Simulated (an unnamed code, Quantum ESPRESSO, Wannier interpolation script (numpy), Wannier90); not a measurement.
# Berry curvature and Hall response of 1 ML Cr on Rh(001), 1 substrate layers, part 3 of 3

Aim: the intrinsic anomalous Hall and Nernst conductivities of 1 ML Cr on Rh(001), 1 substrate layers, and how far they are converged.

Quantum ESPRESSO and Wannier90; PBE, plane waves, spinors with spin–orbit coupling; Wannier interpolation.

So far. Step 2 (SCF on spinors): The run ends ferromagnetic, in the typed pattern.

## (9) Sums over the zone

Level of this step: Wannier interpolation of PBE plane-wave DFT on spinors with spin-orbit coupling, PseudoDojo norm-conserving fully relativistic potentials; rigid bands, intrinsic parts; majority spin along the axis (Wannier interpolation script (numpy)).

Now the model is summed over the zone. Several meshes show the convergence; the finer ones use the symmetry of the state to skip equivalent points.

A script takes Wannier90's subspace and gauge as they are, with no iterations of its own, and reads the exact spin matrices. Pairs of states closer than 0.02 eV are damped in the spin and orbital sums (the key broadening serves the optics alone). Meshes are rounded to multiples of the Wannier mesh, and the results are averaged over the point group, which imposes its zeros and equalities. The cell holds 15.8 Å along the normal, vacuum included. Logs give S/cm of that cell; tables and results give the sheet's conductance, and components with a current or field along the normal have no meaning. The axis is that of the majority spin, which the programs print as a positive magnetization.

berry.in

```
seed = w
model = wannier90
reduce_mesh = true
fermi_energy = 1.47098
temperature = 300
threads = 2
electrons = 15
moments = 0.000 0.000 -0.077  0.000 -0.000 3.282
meshes = 60 60 1  130 130 1  195 195 1
outer_window = -5.17 41.33
frozen_window = -5.17 4.47
broadening = 0.2
plane = -0.5 -0.5 -0.0  1 0 0  0 1 0
plane_points = 61
node_window = 0.2
node_mesh = 14
```

On the command line:

```sh
> python berry.py berry.in
```

Output:

```text
Wannier interpolation of Berry-phase quantities

 bands 160, functions 36, k-points 25 (5 5 1), neighbours 6
 states in the outer window: 136 to 159; frozen: 19 to 23
 subspace: Omega_I = 28.5766 A^2 [...]; least singular value of the projections 1.53e-01; [...]; share on the trial orbitals 0.9714
 total spread 35.8087 A^2
   n      centre (A)                     spread (A^2)
   1   -0.4732    0.4761    7.2050     1.2003
   2    0.4842   -0.4802    7.1556     1.1810
   3   -0.0013    0.0022    5.8644     1.2178
   4    0.0015   -0.0011    5.8340     1.2811
   5    0.4817    0.4697    7.1888     1.2005
   6    0.0044   -0.0019    6.8200     0.8659
[...]
sums are averaged over 8 operations of the point group (4 with time reversal)
 Fermi level of the model for 15 electrons at 300 K: 1.4669 eV (-4 meV from the typed one)
 model ready after 4 s

 anomalous Hall conductivity at the Fermi level (S/cm)
   mesh            T = 0: yz          zx          xy    |  T: yz          zx          xy       seconds   points summed
   60   60    1          0.0         0.0       -67.0  |         0.0         0.0      -101.0       4.6      3600
  130  130    1          0.0         0.0       -87.6  |         0.0         0.0      -105.9       3.4      2625
  195  195    1          0.0         0.0       -83.3  |         0.0         0.0      -106.3       6.7      5250
 mesh 60 60 1: spin Hall z:xy x:yz y:zx      34.3       7.1      19.1; orbital     815.9     -70.1     317.5; Nernst   0.000   0.000  -0.709
 mesh 130 130 1: spin Hall z:xy x:yz y:zx      35.1       7.2      24.3; orbital     819.4     -70.3     311.0; Nernst   0.000   0.000  -0.751
 mesh 195 195 1: spin Hall z:xy x:yz y:zx      34.9       7.2      23.9; orbital     818.5     -70.1     313.2; Nernst   0.000   0.000  -0.706
 largest part removed by the averaging on the shifted mesh 60 60 1 (noise of model and mesh): ahc 1, shc 13, ohc 5

 at the Fermi level, T = 300 K: states below 15.000, density of states 2.343 /eV a cell
 anomalous Nernst conductivity yz zx xy (A/(m K)):     0.000     0.000    -0.706
 plasma energies xx yy zz (eV):    3.563    3.563    0.000
 spin moment of the model (muB):    0.000    0.000    3.877
 orbital moment about the atoms (muB):   0.0000   0.0000  -0.0364
 spin Hall conductivity ((hbar/e) S/cm); rows current, columns field
   x         0.0        0.0        0.0
             0.0        0.0        7.2
             0.0      -23.9        0.0
   y         0.0        0.0       -7.2
             0.0        0.0        0.0
            23.9        0.0        0.0
   z         0.0       34.9        0.0
           -34.9        0.0        0.0
             0.0        0.0        0.0
 orbital (atom-centred) Hall conductivity ((hbar/e) S/cm); rows current, columns field
   x         0.0        0.0        0.0
             0.0        0.0      -70.1
             0.0     -313.2        0.0
   y         0.0        0.0       70.1
             0.0        0.0        0.0
           313.2        0.0        0.0
   z         0.0      818.5        0.0
          -818.5        0.0        0.0
             0.0        0.0        0.0
 Berry curvature dipole D_ab:   0.0000  -0.0238   0.0000   0.0238   0.0000   0.0000   0.0000   0.0000   0.0000

[...]
curvature map on 61 x 61 points: largest |Omega| x y z (A^2)       15.4       15.5      115.7

 touching points of neighbouring bands within 0.2 eV: 0 found (1 s; the search isn't exhaustive)
    k (fractional)              lower band  E-EF (eV)  Chern number

 done after 22 s
```

Run time: 23 s. Hardware: 2 threads of Arm Neoverse V2, shared host; peak memory 0.34 GiB; 39 s of CPU time.

The model follows the run's bands within 1.5 eV of the Fermi energy to 12 meV r.m.s. and 78 meV at worst, inside the 50 and 400 meV that were set as limits.

On the meshes from coarse to fine the Hall conductance at 300 K reads -0.412, -0.432 and -0.434 e²/h. The last step changes it by under 1 %, so at the Fermi energy the sum has settled for this model.

On the meshes from coarse to fine the spin Hall component z:xy at 300 K reads 0.140, 0.143 and 0.142 (hbar/e) e²/h. The last step changes it by under 1 %, so at the Fermi energy the sum has settled for this model.

T = 300 K, mesh [195, 195, 1]. Anomalous Hall conductivity, xy against shift of the Fermi energy, zero at the neutral filling:

```tsv
shift of the Fermi energy (eV)	anomalous Hall conductivity, xy (e²/h)
-1.50	-0.468
-1.40	2.27
-1.35	4.24
-1.25	3.44
-1.20	2.84
-1.10	4.25
-1.00	3.83
-0.95	3.19
-0.85	1.97
-0.75	0.644
-0.70	0.51
-0.60	0.111
-0.55	-0.315
-0.45	-0.184
-0.35	0.006
-0.30	0.071
-0.20	-0.797
-0.10	-1.08
-0.05	-0.76
0.00	-0.434
0.05	-0.323
0.10	-0.144
0.20	0.594
0.30	-2.08
0.35	-2.39
0.45	-1.82
0.55	-1.12
0.60	-0.521
0.70	-0.42
0.75	-0.516
0.85	-0.928
0.95	-0.583
1.00	-0.032
1.10	-0.113
1.20	-0.139
1.25	-0.135
1.35	-0.145
1.40	-0.155
1.50	-0.053
```

T = 300 K, mesh [195, 195, 1]. Anomalous Nernst conductivity, xy against shift of the Fermi energy, zero at the neutral filling:

shift of the Fermi energy (eV), anomalous Nernst conductivity, xy (nA/K) and a bar from the least value:
```
    -1.50       -4.3 ############
    -1.40      -10.8 
    -1.35       -6.5 ########
    -1.25        4.4 #############################
    -1.20        0.0 ####################
    -1.10       -1.6 #################
    -1.00        2.4 #########################
    -0.95        4.5 #############################
    -0.85        2.9 ##########################
    -0.75        2.1 ########################
    -0.70        0.4 #####################
    -0.60        2.3 #########################
    -0.55        1.6 #######################
    -0.45       -1.9 #################
    -0.35        0.4 #####################
    -0.30        0.3 #####################
    -0.20        2.0 ########################
    -0.10       -0.2 ####################
    -0.05       -2.1 ################
     0.00       -1.1 ##################
     0.05       -0.8 ###################
     0.10       -1.6 #################
     0.20        2.3 #########################
     0.30        5.2 ##############################
     0.35       -0.6 ###################
     0.45       -0.7 ###################
     0.55       -3.6 ##############
     0.60       -2.0 #################
     0.70        0.3 #####################
     0.75        0.8 ######################
     0.85        0.8 ######################
     0.95       -2.8 ###############
     1.00       -1.4 ##################
     1.10        0.1 ####################
     1.20        0.0 ####################
     1.25        0.0 ####################
     1.35        0.1 ####################
     1.40        0.0 ####################
     1.50       -0.8 ###################
```

Bands and moments of 0 K. Table of anomalous Nernst conductivity, xy by T:

```tsv
T (K)	anomalous Nernst conductivity, xy (nA/K)
50	0.022
100	-0.035
150	-0.191
200	-0.473
300	-1.12
400	-1.59
500	-1.82
```

T = 300 K, mesh [195, 195, 1]. Spin Hall conductivity, z:xy against shift of the Fermi energy, zero at the neutral filling:

```tsv
shift of the Fermi energy (eV)	spin Hall conductivity, z:xy ((hbar/e) e²/h)
-1.50	0.961
-1.35	0.68
-1.20	1.9
-1.05	0.47
-0.95	-0.388
-0.80	-0.841
-0.65	-0.279
-0.50	0.277
-0.35	0.281
-0.20	0.201
-0.05	0.184
0.00	0.142
0.05	0.157
0.20	0.254
0.35	0.929
0.50	0.695
0.65	0.178
0.80	0.356
0.95	0.207
1.05	0.16
1.20	0.061
1.35	0.043
1.50	0.149
```

The orbital current is built from atom-centred L of all projected shells; its size, and at times its sign, hang on that choice and on the model.

T = 300 K, mesh [195, 195, 1]. Table of orbital Hall conductivity, z:xy by shift of the Fermi energy, zero at the neutral filling:

```tsv
shift of the Fermi energy (eV)	orbital Hall conductivity, z:xy ((hbar/e) e²/h)
-1.50	5.23
-1.40	4.22
-1.30	3.54
-1.20	3.75
-1.10	3.20
-1.00	3.05
-0.90	2.52
-0.80	2.07
-0.65	1.94
-0.55	1.85
-0.45	3.59
-0.35	3.22
-0.25	3.23
-0.15	3.31
-0.05	3.27
0.00	3.34
0.05	3.40
0.15	3.27
0.25	3.02
0.35	2.12
0.45	0.894
0.55	0.27
0.65	0.091
0.80	0.151
0.90	0.631
1.00	1.30
1.10	1.08
1.20	1.03
1.30	1.07
1.40	1.07
1.50	1.02
```

Sign(Ω) log10(1 + |Ω|/Å²), Ω along z of the filled states over k along [1.0, 0.0, 0.0] and k along [0.0, 1.0, 0.0].

Values, 12 rows by 16 columns, each cell a mean:
```
-0.11 -0.22 -0.34 -0.57  0.02  0.02 -0.06 -0.08 -0.07 -0.07  0.03  0.02 -0.52 -0.35 -0.23 -0.11
-0.28 -0.42 -0.32 -0.24 -0.09  0.10  0.42  0.53  0.54  0.44  0.12 -0.04 -0.24 -0.30 -0.41 -0.28
-0.58 -0.28 -0.23  0.22  0.25  0.12  0.09  0.16  0.17  0.10  0.13  0.29  0.23 -0.22 -0.27 -0.58
 0.03  0.02  0.04  0.26  0.22  0.18  0.08 -0.16 -0.16  0.07  0.18  0.23  0.28  0.05  0.03  0.03
-0.03  0.26  0.19  0.10  0.10  0.22  0.40  0.26  0.26  0.40  0.23  0.11  0.11  0.19  0.27 -0.02
-0.14  0.22  0.59  0.08 -0.18  0.06  0.34  0.39  0.39  0.36  0.06 -0.17  0.08  0.59  0.20 -0.15
-0.14  0.23  0.58  0.08 -0.18  0.08  0.36  0.37  0.37  0.36  0.08 -0.16  0.08  0.58  0.20 -0.15
-0.03  0.26  0.15  0.10  0.11  0.24  0.40  0.25  0.24  0.38  0.23  0.12  0.10  0.15  0.25 -0.03
 0.01  0.01  0.00  0.23  0.20  0.16  0.04 -0.26 -0.25  0.02  0.16  0.21  0.24  0.00  0.01  0.02
-0.53 -0.26 -0.20  0.26  0.24  0.12  0.08  0.15  0.16  0.09  0.13  0.29  0.27 -0.20 -0.25 -0.52
-0.27 -0.42 -0.31 -0.24 -0.07  0.11  0.42  0.49  0.50  0.43  0.12 -0.03 -0.24 -0.29 -0.41 -0.26
-0.11 -0.22 -0.35 -0.57  0.01  0.04 -0.06 -0.12 -0.11 -0.06  0.04  0.03 -0.53 -0.35 -0.22 -0.11
```
Columns: k along [1.0, 0.0, 0.0] from -0.5 to 0.5; rows upwards: k along [0.0, 1.0, 0.0] from -0.5 to 0.5.

## (10) Spin Hall conductivity by postw90

postw90 gives one component by its own formula, as a check of size and sign.

w.win

```
(the same file with)
berry = true
berry_task = shc
shc_method = qiao
berry_kmesh = 60 60 1
shc_alpha = 1
shc_beta = 2
shc_gamma = 3
kubo_adpt_smr = false
kubo_smr_fixed_en_width = 0.1
fermi_energy_min = 0.4710
fermi_energy_max = 2.4710
fermi_energy_step = 0.1
```

On the command line:

```sh
> OMP_NUM_THREADS=1 mpirun -n 2 postw90.x w > shc.out
```

Output:

```text
[excerpt: banners, tables of k-points and intermediate centres left out]
                                    SYSTEM
                                    ------
                              Lattice Vectors (Ang)
                    a_1     2.683965   0.000000   0.000000
                    a_2     0.000000   2.683965   0.000000
                    a_3     0.000000   0.000000  15.809132
                   Unit Cell Volume:     113.88374  (Ang^3)
                        Reciprocal-Space Vectors (Ang^-1)
                    b_1     2.341009   0.000000   0.000000
                    b_2     0.000000   2.341009   0.000000
                    b_3     0.000000   0.000000   0.397440
 *----------------------------------------------------------------------------*
 |   Site       Fractional Coordinate          Cartesian Coordinate (Ang)     |
 +----------------------------------------------------------------------------+
 | rh   1   0.00000   0.00000   0.44278   |    0.00000   0.00000   7.00000    |
 | cr   1   0.50000   0.50000   0.55722   |    1.34198   1.34198   8.80913    |
 *----------------------------------------------------------------------------*
 *-------------------------------- POSTW90 -----------------------------------*
 |  Number of Wannier Functions               :                36             |
 |  Number of electrons per state             :                 1             |
 |  Scissor shift applied to conduction bands :             0.000             |
 |  Number of valence bands                   :       not defined             |
 |  Fermi energy     :      21 steps from    0.471 to    2.471 eV             |
 |  Output verbosity (1=low, 5=high)          :                 1             |
 |  Timing Level (1=low, 5=high)              :                 1             |
[... cut ...]
 +----------------------------------------------------------------------------+
 | Completeness relation is fully satisfied [Eq. (B1), PRB 56, 12847 (1997)]  |
 +----------------------------------------------------------------------------+
 |                  b_k Vectors (Ang^-1) and Weights (Ang^2)                  |
 |                  ----------------------------------------                  |
 |            No.         b_k(x)      b_k(y)      b_k(z)        w_b           |
 |            ---        --------------------------------     --------        |
 +----------------------------------------------------------------------------+
 |                           b_k Directions (Ang^-1)                          |
 |                           -----------------------                          |
 |            No.           x           y           z                         |
 |            ---        --------------------------------                     |
 +----------------------------------------------------------------------------+
 Reading restart information from file w.chk :
 written on   at 21:18:48 ... done
 Reading overlaps from w.mmn in get_AA_R
 Reading spin matrices from w.spn in get_SS_R : Created
 Reading spin matrices from w.spn in get_SHC_R : Created
 Reading overlaps from w.mmn in get_SHC_R
 Properties calculated in module  b e r r y
   * Spin Hall Conductivity
     Qiao's SHC (Phys.Rev.B 98.214402)
     Fermi energy scan
 Calculation started
   k-points       wall      diff
 Interpolation grid: 60 60 1
 Using fixed smearing
       fixed smearing width    0.100 eV
 Output data files related to Spin Hall conductivity:
   * w-shc-fermiscan.dat
 All done: postw90 exiting
```

T = 0 K, mesh [60, 60, 1]. Spin Hall conductivity, z:xy against shift of the Fermi energy, zero at the Fermi energy typed for the model:

```tsv
shift of the Fermi energy (eV)	spin Hall conductivity, z:xy ((hbar/e) e²/h)
-1.000	-0.009
-0.900	-0.215
-0.800	-0.453
-0.700	-0.407
-0.600	-0.02
-0.500	0.205
-0.400	0.174
-0.300	0.138
-0.200	0.111
-0.100	0.204
0.000	0.171
0.100	0.165
0.200	0.375
0.300	0.573
0.400	0.725
0.500	0.628
0.600	0.142
0.700	0.175
0.800	0.192
0.900	0.093
1.000	0.137
```

The scan is centred on the Fermi energy typed for the model. At zero temperature and on this coarse mesh it is a rough check: at zero shift it gives 0.171 against 0.142 from the script's dense sum.

## (11) Size in conductance quanta

The log gives -106.3 S/cm for a cell 15.81 Å high. A sheet's conductance is that value times the height: -106.3 S/cm × 15.81×10⁻⁸ cm = -1.681×10⁻⁵ S. One quantum is e²/h = 3.874×10⁻⁵ S, so the sheet carries -0.434 e²/h, whatever the vacuum.

## (12) What came out

- state: ferromagnetic
- anomalous Hall conductivity at 300 K, σ_xy: -0.434 e²/h
- anomalous Nernst conductivity at 300 K, α_xy: -1.12 nA/K
- spin Hall conductivity z:xy (spin:current,field) at 300 K: 0.142 (hbar/e) e²/h
- Wannier functions: 36, miss along the path 12 meV r.m.s. near the Fermi energy

**Reading.** At 300 K the intrinsic Hall conductivity of the sheet is -0.434 e²/h. The spin Hall conductivity z:xy is 0.142 (hbar/e) e²/h. Within ±1.0 eV this spin Hall component is largest in size, about 0.93, with the Fermi energy shifted by 0.35 eV, and it changes sign in that range; away from zero shift the mesh wasn't checked. A shift of the Fermi energy by ±0.1 eV moves the largest component between -1.08 and -0.144 e²/h, so doping, disorder or another functional can change it much. The curvature on the map reaches about 116 Å². In the results only the spin Hall component with the spin along the moments is given; where spin–orbit splittings are small, it also hangs on the damping of close pairs (0.02 eV here). Only the intrinsic part is computed; wherever there are carriers, scattering adds side-jump and skew parts of either sign. The typed magnetic state was kept; it was not shown to be the lowest, and a real sample may order otherwise. The atoms were not relaxed.

[Logs and program files are shortened in this print: banners, set-up blocks, solver, clock and traceback lines can be left out without a mark of their own.]

[Logs are printed without paths, hosts, clocks, repeated set-up lines and the standing remarks that a program may print on its own settings, such as how far it seeks lower states.]

[Hosts, paths, dates, database ids (printed as entryN), source tags and the programs' standing remarks are cut or masked in the printed files.]

[Where a cell is said to come from a database of computed structures, the database is the Materials Project.]

[Lattice constants of own cells that a recipe calls measured were typed without a cited source.]

[This study's Quantum ESPRESSO runs used version 7.5.]
